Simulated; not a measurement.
# Fe wire along [100], 3 atoms a period: bands by functional and under strain, part 2 of 3

What gap, if any, does the Fe wire along [100], 3 atoms a period have, and how does it change with the functional and under strain?

DFT PBE, plane waves, PAW; relaxation of a wire's period (the session's first sound run).

So far, absolute moment (μB): step 2 (the relaxed wire) 9.66.

### 3. The wire at its relaxed period

This step: DFT PBE, plane waves, PAW; channels and complex bands of a perfect wire.

At the relaxed period the Bloch states of the perfect wire are found at each energy: those that move forward count the open channels, and those that decay describe how a disturbance dies away inside the wire itself. An energy step of 0.035 eV is under the 0.039 eV that the program asks for its thermal average at 300 K.

Contents of input.yaml:

```yaml
crystal:
  lattice:
    - [9.63, 0.0, 0.0]
    - [0.0, 8.215, 0.0]
    - [0.0, 0.0, 2.5563899871]
  atoms:
    - { symbol: Fe, position: [0.5, 0.394074805, 0.0], spin: 2.82 }
    - { symbol: Fe, position: [0.38199038, 0.596024071, 0.5], spin: 2.81 }
    - { symbol: Fe, position: [0.61800962, 0.596024071, 0.5], spin: 2.81 }
magnetization:
  spin_polarized: true
kpoints:
  mp_grid: { grid: [1, 1, 32] }
  band_path: { path: ["Γ", Z], npoints: 50 }
scf:
  occupations: { method: fermi_dirac, width: 0.05 }
hamiltonian:
  xc: pbe
output:
  transmission:
    e_range: [-2, 2]
    de: 0.035
    kmesh: [1, 1]
    reduced_basis: true
    leads: [[0, 0]]
  dos: { e_range: [-5, 4] }
  write_potential: true
  write_density: true
  volumetric_format: npy
  elf: true
```

On the command line:

```sh
> dft run input.yaml --threads 8 --pin off --max-ram 16384MiB --backend cpu --events-out ev --progress --plain --runs-dir out
```

Numbers of over 12 decimals in the logs are rounded to 6 here.

Log:

```text
[...]
Crystal: 3 atoms, lattice volume = 202.237 Å³
Basis set: ecut = 420 eV, 3963 PW (Γ)
Bands: 34, of which v1, the nominal top of the filled ones, is band 24 counted from 1 (23 counted from 0)
Symmetry: 4 space group operations
[...]
k-points: 17 of 32
[...]
Starting moments: Σ|m| = 8.44 μB on 3 of 3 sites
[...]
SCF iter   1: F=—  HF=-13434.692218 eV  |F-HF|=—  |Δ(HF+E_count)|=         —  Δρ=2.75e-2 (↑2.75e-2 ↓2.65e-2)  dr2=8.67e0  dr2_m=8.75e-1  M=9.044 μB ∫|m|=9.117 μB  β_m=0.30  ethr=3.10e-3  ⟨swp⟩=8.9  Hψ=5799  notcnv=0
[...]
SCF iter  12: F=-13435.865176 eV  HF=-13435.865176 eV  |F-HF|=9.79e-10  |Δ(HF+E_count)|=   2.86e-9  Δρ=1.26e-6 (↑6.25e-7 ↓1.26e-6)  dr2=4.93e-9  dr2_m=8.26e-10  M=9.376 μB ∫|m|=9.647 μB  ethr=4.65e-11  ⟨swp⟩=7.4  Hψ=4188  notcnv=0
SCF 1 converged in 12 iterations: F = -13435.865176 eV  dr2 = 4.93e-9
[...]
transmission: 8 of 48 steps passed
transmission: 12 of 48 steps passed
[...]
transmission: 48 of 48 steps passed
WARN: The output density's exchange-correlation potential varies sharply where the density is thin. Do not read a vacuum level from v_tot or v_xc, or from such a field of the output density. On a cell that repeats whose density bears no net charge and no dipole along the vacuum's axis use v_es (v_loc + v_h of the components); under efield.dipole_correction with no amplitude use v_es + v_field, which holds any externa [...]
NSCF: frozen V_eff on 51 k-points
SCF converged after 12 iterations
Magnetization: 9.3762 μB (28.6881 up, 19.3119 down)
Absolute magnetization: 9.6482 μB (∫|ρ↑−ρ↓|, with the PAW one-centre terms)
[...]
Per-site moments (μB) at R_I (Å): [(2.815904, 0.982892), (2.810704, 0.937557), (2.810704, 0.937557)]
Free energy (F): -13435.865176 eV
[...]
Internal energy: -13435.834226 eV  (E = F + TS)
E sigma→0 (E₀):  -13435.849701 eV
Entropy (-TS):   -0.030949 eV (-10.316 meV/atom)
Fermi energy:    0.078806 eV
[...]
--- Band table (eV; the first three rows and the last of 34) ---
  k-point 0 ↑: bands = [... 20 lower, -2.0595, -2.0423, -2.0153, -1.7822, -1.5743, -1.2346, -1.0453, -0.9955, ... 6 higher]
  k-point 1 ↑: bands = [... 20 lower, -2.0850, -2.0589, -2.0120, -1.8030, -1.5409, -1.2733, -0.9983, -0.9558, ... 6 higher]
  k-point 2 ↑: bands = [... 20 lower, -2.1823, -2.0746, -2.0068, -1.8411, -1.4747, -1.3385, -0.9142, -0.9078, ... 6 higher]
  k-point 16 ↓: bands = [... 20 lower, 0.8297, 0.9030, 1.2194, 1.2573, 1.5144, 1.7403, 2.0827, 3.0079, ... 6 higher]
--- Transmission ---
  basis      : 695 plane waves across, 4 finite elements along
  points     : 1, standing for a mesh of 1 x 1
  filling    : by the input's occupations and mesh, since the crystals that have channels conduct as metals do. If one of these is a semiconductor, that mesh has misplaced its level
  energies   : 115 from -2.000000 to 1.990000 eV about the Fermi level, 0.035000 eV apart; the leads are filled to 0.000000 eV, and channels, transmission and decay are at -0.005000 eV
  crystal 0  : Fe3, at the sites [0, 0], period 2.5564 Å: whole cells are its period
    offset         : up to 0.0000 Å between an atom of the period and one for which it stands
    filled         : 10.0 meV under the level at which it is neutral
    channels       : 3.000000e0 up, 3.000000e0 down
    conductance    : 3.3243e14 S/m² at 300 K; may be off by some 0.0 % by where its bands' edges are placed, 2.7 % from the distance to neutral
```

The job ended after 1.9 min (8 threads of Arm Neoverse V2, shared host; peak memory 1.9 GiB; 12 min of CPU time).

The column dr2 measures how far the density is from self-consistency, as an energy; F and HF (Harris–Foulkes) agree once it is small.

This step gave:

- energy at zero smearing: -13435.8497 eV
- total moment: 9.376 μB
- absolute moment: 9.648 μB
- channels at the energy nearest the Fermi level, spin up: 3
- channels at the energy nearest the Fermi level, spin down: 3
- conductance of the lead as this run defines it: 3.394 G₀
- band gap: 0 eV

The open channels of the lead by energy, zero at the Fermi level:

```tsv
energy (eV)	spin up	spin down
-2.000	4	3
-1.790	4	1
-1.615	3	2
-1.405	6	1
-1.195	4	1
-0.985	6	2
-0.810	4	2
-0.600	3	3
-0.390	3	3
-0.215	3	5
-0.005	3	3
0.205	3	3
0.415	3	3
0.590	3	3
0.800	3	3
1.010	4	3
1.185	3	6
1.395	3	3
1.605	3	6
1.815	3	4
```

Spin up; the slowest values at each energy, most degenerate partners merged, listed up to 1.5 1/Å. Table of Im kz of the slowest decaying states by energy, zero at the Fermi level:

```tsv
energy (eV)	decay 1 (Å⁻¹)	decay 2 (Å⁻¹)	decay 3 (Å⁻¹)	decay 4 (Å⁻¹)
-2.000	0.0966	0.112	0.127	0.306
-1.790	0.0501	0.118	0.118	0.209
-1.615	0.136	0.169	0.176	0.185
-1.405	0.176	0.273	0.481	0.589
-1.195	0.0702	0.123	0.320	0.393
-0.985	0.474	0.501	0.546	0.755
-0.810	0.0864	0.117	0.528	0.542
-0.600	0.185	0.231	0.238	0.537
-0.390	0.225	0.294	0.342	0.531
-0.215	0.241	0.322	0.406	0.523
-0.005	0.246	0.342	0.469	0.510
0.205	0.239	0.352	0.493	0.522
0.415	0.218	0.353	0.472	0.569
0.590	0.189	0.349	0.45	0.604
0.800	0.130	0.337	0.419	0.643
1.010	0.318	0.380	0.679	0.787
1.185	0.0155	0.296	0.342	0.706
1.395	0.0408	0.261	0.285	0.736
1.605	0.0426	0.206	0.212	0.729
1.815	0.0236	0.0414	0.138	0.700
```

Spin down; the slowest values at each energy, most degenerate partners merged, listed up to 1.5 1/Å. Im kz of the slowest decaying states against energy, zero at the Fermi level:

```tsv
energy (eV)	decay 1 (Å⁻¹)	decay 2 (Å⁻¹)	decay 3 (Å⁻¹)	decay 4 (Å⁻¹)
-2.000	0.560	0.581	0.595	0.688
-1.790	0.135	0.389	0.491	0.551
-1.615	0.154	0.345	0.388	0.526
-1.405	0.107	0.167	0.206	0.387
-1.195	0.123	0.186	0.254	0.339
-0.985	0.137	0.256	0.295	0.487
-0.810	0.0968	0.278	0.307	0.417
-0.600	0.105	0.304	0.385	0.446
-0.390	0.0584	0.284	0.388	0.615
-0.215	0.245	0.377	0.489	0.558
-0.005	0.0803	0.107	0.343	0.359
0.205	0.0632	0.165	0.217	0.276
0.415	0.108	0.111	0.138	0.209
0.590	0.169	0.170	0.172	0.172
0.800	0.0552	0.184	0.205	0.211
1.010	0.0752	0.133	0.271	0.271
1.185	0.0386	0.124	0.318	0.326
1.395	0.0581	0.130	0.222	0.227
1.605	0.287	0.312	0.343	0.381
1.815	0.0175	0.240	0.338	0.381
```

Electronic bands along the path, in eV, zero at the Fermi level:

```tsv
point	up 27	up 28	up 29	up 30	down 18	down 19	down 20	down 21
Γ	-1.12	-1.07	-0.86	-0.85	-0.18	-0.12	0.17	0.20
halfway	-1.40	-1.11	0.24	0.53	-0.76	-0.58	-0.31	0.08
Z	-0.75	1.16	1.87	3.69	-0.69	0.32	0.41	0.75
```

Spin density in the ca plane at fractional y = 0.596, with atoms of Fe within 0.2 Å of it.

Values in e/Å³, 24 rows by 13 columns, each cell a mean:
```
0.0 0.0 0.0 0.0 0.0 0.0 0.0 0.0 0.0 0.0 0.0 0.0 0.0
0.0 0.0 0.0 0.0 0.0 0.0 0.0 0.0 0.0 0.0 0.0 0.0 0.0
0.0 0.0 0.0 0.0 0.0 0.0 0.0 0.0 0.0 0.0 0.0 0.0 0.0
0.0 0.0 0.0 0.0 0.0 0.0 0.0 0.0 0.0 0.0 0.0 0.0 0.0
0.0 0.0 0.0 0.0 0.0 0.0 0.0 0.0 0.0 0.0 0.0 0.0 0.0
0.0 0.0 0.0 0.0 0.0 0.0 0.0 0.0 0.0 0.0 0.0 0.0 0.0
0.0 0.0 0.1 0.1 0.1 0.1 0.2 0.2 0.1 0.1 0.1 0.1 0.0
0.0 0.1 0.1 0.2 0.5 0.8 1.1 1.1 0.8 0.5 0.2 0.1 0.1
0.0 0.1 0.1 0.4 1.2 2.9 5.0 5.0 2.9 1.2 0.4 0.1 0.1
0.0 0.0 0.1 0.3 1.1 2.7 4.6 4.6 2.7 1.1 0.3 0.1 0.0
0.0 0.0 0.0 0.1 0.3 0.6 0.8 0.8 0.6 0.3 0.1 0.0 0.0
0.0 0.0 0.0 0.0 0.0 0.0 0.0 0.0 0.0 0.0 0.0 0.0 0.0
0.0 0.0 0.0 0.0 0.1 0.1 0.1 0.1 0.1 0.1 0.0 0.0 0.0
0.0 0.0 0.1 0.2 0.7 1.5 2.3 2.3 1.5 0.7 0.2 0.1 0.0
0.0 0.0 0.1 0.4 1.3 3.4 6.0 6.0 3.4 1.3 0.4 0.1 0.0
0.0 0.1 0.1 0.3 0.8 1.8 2.8 2.8 1.8 0.8 0.3 0.1 0.1
0.0 0.1 0.1 0.1 0.2 0.3 0.4 0.4 0.3 0.2 0.1 0.1 0.1
0.0 0.0 0.0 0.0 0.1 0.1 0.1 0.1 0.1 0.1 0.0 0.0 0.0
0.0 0.0 0.0 0.0 0.0 0.0 0.0 0.0 0.0 0.0 0.0 0.0 0.0
0.0 0.0 0.0 0.0 0.0 0.0 0.0 0.0 0.0 0.0 0.0 0.0 0.0
0.0 0.0 0.0 0.0 0.0 0.0 0.0 0.0 0.0 0.0 0.0 0.0 0.0
0.0 0.0 0.0 0.0 0.0 0.0 0.0 0.0 0.0 0.0 0.0 0.0 0.0
0.0 0.0 0.0 0.0 0.0 0.0 0.0 0.0 0.0 0.0 0.0 0.0 0.0
0.0 0.0 0.0 0.0 0.0 0.0 0.0 0.0 0.0 0.0 0.0 0.0 0.0
```
Columns run along c (2.6 Å), rows up along a (9.6 Å). Atoms in or near the plane, at fractional coordinates: Fe at (0.50, 0.38), Fe at (0.50, 0.62).

Valence density in the ca plane at fractional y = 0.596, with atoms of Fe within 0.2 Å of it. It is the smooth field of the valence electrons, not physical close to the nuclei.

Ten steps, logarithmic in the rise over the least value, from '0' (0 e/Å³) to '9' (29 e/Å³), each cell a mean:
```
0000000000000
0000000000000
0000000000000
0000000000000
0000000000000
0000000000000
0000112211000
1112456654211
1124689986421
1124689986421
1112356653211
1111122221111
1111233332111
1113578875311
1124689986421
1113578875311
0011234432110
0000001100000
0000000000000
0000000000000
0000000000000
0000000000000
0000000000000
0000000000000
```
Columns run along c (2.6 Å), rows up along a (9.6 Å). Atoms in or near the plane, at fractional coordinates: Fe at (0.50, 0.38), Fe at (0.50, 0.62).

Electrostatic potential energy in the ca plane at fractional y = 0.596, with atoms of Fe within 0.2 Å of it. With pseudopotentials it is smooth inside the atoms' cores, unlike the true potential.

Values in eV, 24 rows by 13 columns, each cell a mean:
```
  4   4   4   4   4   4   4   4   4   4   4   4   4
  4   4   4   4   4   4   4   4   4   4   4   4   4
  4   4   4   4   4   4   4   4   4   4   4   4   4
  4   4   4   4   4   4   4   4   4   4   4   4   4
  3   3   3   3   3   3   3   3   3   3   3   3   3
  3   3   2   2   1   1   0   0   1   1   2   2   3
  1   1   0  -2  -5  -8 -10 -10  -8  -5  -2   0   1
  0  -1  -5 -14 -26 -36 -41 -41 -36 -26 -14  -5  -1
 -2  -3 -12 -30 -45 -54 -55 -55 -54 -45 -30 -12  -3
 -2  -3 -11 -28 -43 -52 -54 -54 -52 -43 -28 -11  -3
  1   0  -3 -11 -21 -31 -35 -35 -31 -21 -11  -3   0
  2   2   1  -1  -4  -7  -9  -9  -7  -4  -1   1   2
  2   1  -1  -4 -10 -16 -19 -19 -16 -10  -4  -1   1
  0  -2  -7 -19 -34 -44 -48 -48 -44 -34 -19  -7  -2
 -2  -3 -13 -31 -47 -55 -55 -55 -55 -47 -31 -13  -3
 -1  -3  -9 -23 -39 -48 -52 -52 -48 -39 -23  -9  -3
  0   0  -2  -7 -14 -21 -25 -25 -21 -14  -7  -2   0
  2   2   1   0  -1  -2  -3  -3  -2  -1   0   1   2
  3   3   3   3   2   2   2   2   2   2   3   3   3
  4   4   4   3   3   3   3   3   3   3   3   4   4
  4   4   4   4   4   4   4   4   4   4   4   4   4
  4   4   4   4   4   4   4   4   4   4   4   4   4
  4   4   4   4   4   4   4   4   4   4   4   4   4
  4   4   4   4   4   4   4   4   4   4   4   4   4
```
Columns run along c (2.6 Å; values clipped at the 3rd and 97th percentile), rows up along a (9.6 Å). Atoms in or near the plane, at fractional coordinates: Fe at (0.50, 0.38), Fe at (0.50, 0.62).

By hand: the program gives 3.3243 × 10^14 S/m² over the cell's cross-section of 79.11 Å² = 7.911 × 10^-19 m², so one cell conducts 2.630 × 10^-4 S. Divided by G0 = 2e²/h = 7.748 × 10^-5 S this is 3.39 G0, a resistance of 3.80 kΩ.

At the computed energy nearest the Fermi level there are 3 spin-up and 3 spin-down channels, and the thermal average gives 3.39 G₀.

### 4. Levels at the same atoms, level LDA, cutoff 420 eV

This step: DFT LDA, plane waves, PAW; bands of a perfect wire at the PBE geometry.

The atoms stay at the PBE geometry and the functional changes. At fixed atoms LDA and the gradient-corrected functionals usually give like bands; this run checks that. Against the first PBE run of this kind, the mesh along the wire has 24 points against 32.

input.yaml, the sections that differ from step 3:

```yaml
kpoints:
  mp_grid: { grid: [1, 1, 24] }
  band_path: { path: ["Γ", Z], npoints: 50 }
hamiltonian:
  xc: lda
# crystal, magnetization, scf: as in step 3
# output: removed
```

Log:

```text
[...]
Crystal: 3 atoms, lattice volume = 202.237 Å³
Basis set: ecut = 420 eV, 3963 PW (Γ)
Bands: 34, of which v1, the nominal top of the filled ones, is band 24 counted from 1 (23 counted from 0)
Symmetry: 4 space group operations
[...]
k-points: 13 of 24
[...]
Starting moments: Σ|m| = 8.44 μB on 3 of 3 sites
[...]
SCF iter   1: F=—  HF=-13251.763805 eV  |F-HF|=—  |Δ(HF+E_count)|=         —  Δρ=2.67e-2 (↑2.22e-2 ↓2.67e-2)  dr2=9.06e0  dr2_m=6.35e-1  M=8.862 μB ∫|m|=8.911 μB  β_m=0.30  ethr=3.10e-3  ⟨swp⟩=8.4  Hψ=4407  notcnv=0
[...]
SCF iter  13: F=-13252.710733 eV  HF=-13252.710733 eV  |F-HF|=7.09e-9  |Δ(HF+E_count)|=   1.20e-9  Δρ=1.54e-6 (↑5.19e-7 ↓1.54e-6)  dr2=8.04e-9  dr2_m=1.10e-9  M=9.242 μB ∫|m|=9.382 μB  ethr=1.36e-10  ⟨swp⟩=1.0  Hψ=1872  notcnv=0
SCF 1 converged in 13 iterations: F = -13252.710733 eV  dr2 = 8.04e-9
[...]
SCF converged after 13 iterations
an eigenvalue changed by more than its tolerance at an iteration that met the thresholds in force, so the SCF went on 1 time: the last check found none over its tolerance
Magnetization: 9.2422 μB (28.6211 up, 19.3789 down)
Absolute magnetization: 9.3829 μB (∫|ρ↑−ρ↓|, with the PAW one-centre terms)
[...]
Per-site moments (μB) at R_I (Å): [(2.765647, 0.982892), (2.757867, 0.937557), (2.757867, 0.937557)]
Free energy (F): -13252.710733 eV
[...]
Internal energy: -13252.673003 eV  (E = F + TS)
E sigma→0 (E₀):  -13252.691868 eV
Entropy (-TS):   -0.037731 eV (-12.577 meV/atom)
Fermi energy:    -0.283453 eV
[...]
--- Band table (eV; the first three rows and the last of 26) ---
  k-point 0 ↑: bands = [... 20 lower, -2.2379, -2.2163, -2.2071, -1.9508, -1.7436, -1.3675, -1.2420, -1.2056, ... 6 higher]
  k-point 1 ↑: bands = [... 20 lower, -2.3271, -2.2243, -2.1788, -1.9801, -1.6923, -1.4431, -1.1534, -1.1371, ... 6 higher]
  k-point 2 ↑: bands = [... 20 lower, -2.4771, -2.2866, -2.1611, -2.0077, -1.6194, -1.5219, -1.1855, -1.1197, ... 6 higher]
  k-point 12 ↓: bands = [... 20 lower, 0.4430, 0.5200, 0.7589, 0.8729, 1.0523, 1.3813, 1.7425, 2.6308, ... 6 higher]
```

Run time: 8.5 s. Hardware: 8 threads; peak memory 0.8 GiB; 60 s of CPU time.

This step gave:

| Property | Result |
| --- | --- |
| energy at zero smearing | -13252.6919 eV |
| total moment | 9.242 μB |
| absolute moment | 9.383 μB |

The electronic bands at the labelled points (eV, zero at the Fermi level):

```tsv
point	up 27	up 28	up 29	up 30	down 18	down 19	down 20	down 21
Γ	-0.96	-0.92	-0.70	-0.69	-0.17	-0.10	0.10	0.16
halfway	-1.22	-0.93	0.40	0.67	-0.72	-0.52	-0.33	0.06
Z	-0.59	1.27	1.94	3.79	-0.58	0.28	0.31	0.73
```

Bands cross the Fermi level, as under PBE at the relaxed period, with an absolute moment of 9.38 μB a cell.

### 5. Another level of theory, level PBEsol, cutoff 420 eV

This step: DFT PBEsol, plane waves, PAW; bands of a perfect wire at the PBE geometry.

The atoms stay at the PBE geometry and the functional changes. At fixed atoms LDA and the gradient-corrected functionals usually give like bands; this run checks that. Against the first PBE run of this kind, the mesh along the wire has 24 points against 32.

input.yaml, as its differences from that of step 4:

```diff
@@ -17,2 +17,2 @@
 hamiltonian:
-  xc: lda
+  xc: pbesol
```

Log:

```text
[...]
Crystal: 3 atoms, lattice volume = 202.237 Å³
Basis set: ecut = 420 eV, 3963 PW (Γ)
Bands: 34, of which v1, the nominal top of the filled ones, is band 24 counted from 1 (23 counted from 0)
Symmetry: 4 space group operations
[...]
k-points: 13 of 24
[...]
Starting moments: Σ|m| = 8.44 μB on 3 of 3 sites
[...]
k-point 0 ↑: bands = [... 20 lower, -2.1193, -2.1018, -2.0900, -1.8388, -1.6440, -1.2790, -1.1229, -1.0905, ... 6 higher]
  k-point 1 ↑: bands = [... 20 lower, -2.1872, -2.1217, -2.0709, -1.8728, -1.5884, -1.3462, -1.0415, -1.0209, ... 6 higher]
  k-point 2 ↑: bands = [... 20 lower, -2.3373, -2.1731, -2.0595, -1.9101, -1.5217, -1.4101, -1.0548, -0.9931, ... 6 higher]
  k-point 12 ↓: bands = [... 20 lower, 0.7563, 0.8244, 1.1289, 1.1932, 1.4173, 1.6862, 2.0473, 2.9304, ... 6 higher]
[key lines of the parts left out:]
SCF converged after 12 iterations
Magnetization: 9.4188 μB (28.7094 up, 19.2906 down)
Free energy (F): -13340.095114 eV
Fermi energy:    -0.003319 eV
```

Wall time 7.8 s (8 threads); peak memory 0.81 GiB; 58 s of CPU time.

The electronic bands at the labelled points (eV, zero at the Fermi level):

```tsv
point	up 27	up 28	up 29	up 30	down 18	down 19	down 20	down 21
Γ	-1.12	-1.09	-0.85	-0.84	-0.17	-0.10	0.16	0.21
halfway	-1.39	-1.09	0.24	0.51	-0.74	-0.54	-0.31	0.09
Z	-0.73	1.13	1.83	3.65	-0.64	0.33	0.38	0.76
```

Bands cross the Fermi level, as under PBE at the relaxed period, with an absolute moment of 9.65 μB a cell.

For the absolute moment, step 4 gave 9.38 μB; this run, with PBEsol PBE, gives 9.65 μB (+3 %).

### 6. Levels at the same atoms, level r2SCAN, cutoff 500 eV

This step: DFT r2SCAN, plane waves, PAW; bands of a perfect wire at the PBE geometry.

The atoms stay at the PBE geometry and the functional changes. r2SCAN also reads the kinetic-energy density; it often gives larger moments and wider gaps than PBE, at a higher cost. Against the first PBE run of this kind, the cutoff is 500 eV against 420 and the mesh along the wire has 24 points against 32.

input.yaml, as its differences from that of step 5:

```diff
@@ -17,2 +17,2 @@
 hamiltonian:
-  xc: pbesol
+  xc: r2scan
```

Log:

```text
[...]
Crystal: 3 atoms, lattice volume = 202.237 Å³
Basis set: ecut = 500 eV, 5139 PW (Γ), exchange–correlation on 288×240×80 points (64 copies of the dense FFT grid, shifted against one another)
Bands: 34, of which v1, the nominal top of the filled ones, is band 24 counted from 1 (23 counted from 0)
Symmetry: 4 space group operations
[...]
k-points: 13 of 24
[...]
k-point 0 ↑: bands = [... 20 lower, -2.9383, -2.9012, -2.8493, -2.6897, -2.3952, -2.1925, -1.6286, -1.6179, ... 6 higher]
  k-point 1 ↑: bands = [... 20 lower, -2.9366, -2.9310, -2.8828, -2.7180, -2.3475, -2.2266, -1.6711, -1.6666, ... 6 higher]
  k-point 2 ↑: bands = [... 20 lower, -3.0680, -2.9768, -2.8802, -2.7538, -2.3450, -2.2186, -1.8024, -1.7607, ... 6 higher]
  k-point 12 ↓: bands = [... 20 lower, 1.1241, 1.1731, 1.6729, 1.7440, 1.8849, 2.1823, 2.5173, 3.5452, ... 6 higher]
[key lines of the parts left out:]
SCF converged after 17 iterations
Magnetization: 9.8520 μB (28.9260 up, 19.0740 down)
Free energy (F): -13451.914624 eV
Fermi energy:    0.237759 eV
```

The job ended after 21 s (8 threads; peak memory 1.2 GiB).

Bands cross the Fermi level, as under PBE at the relaxed period, with an absolute moment of 10.48 μB a cell.

Between step 4 and this run (r2SCAN PBE and cutoff 500 eV) the value for the absolute moment moves from 9.38 μB to 10.5 μB (+12 %).

(Part 2 of 3 ends here.)

[Logs are printed without paths, hosts, clocks, repeated set-up lines and the standing remarks that a program may print on its own settings, such as how far it seeks lower states.]

[Hosts, paths, dates, database ids (printed as entryN), source tags and the programs' standing remarks are cut or masked in the printed files.]
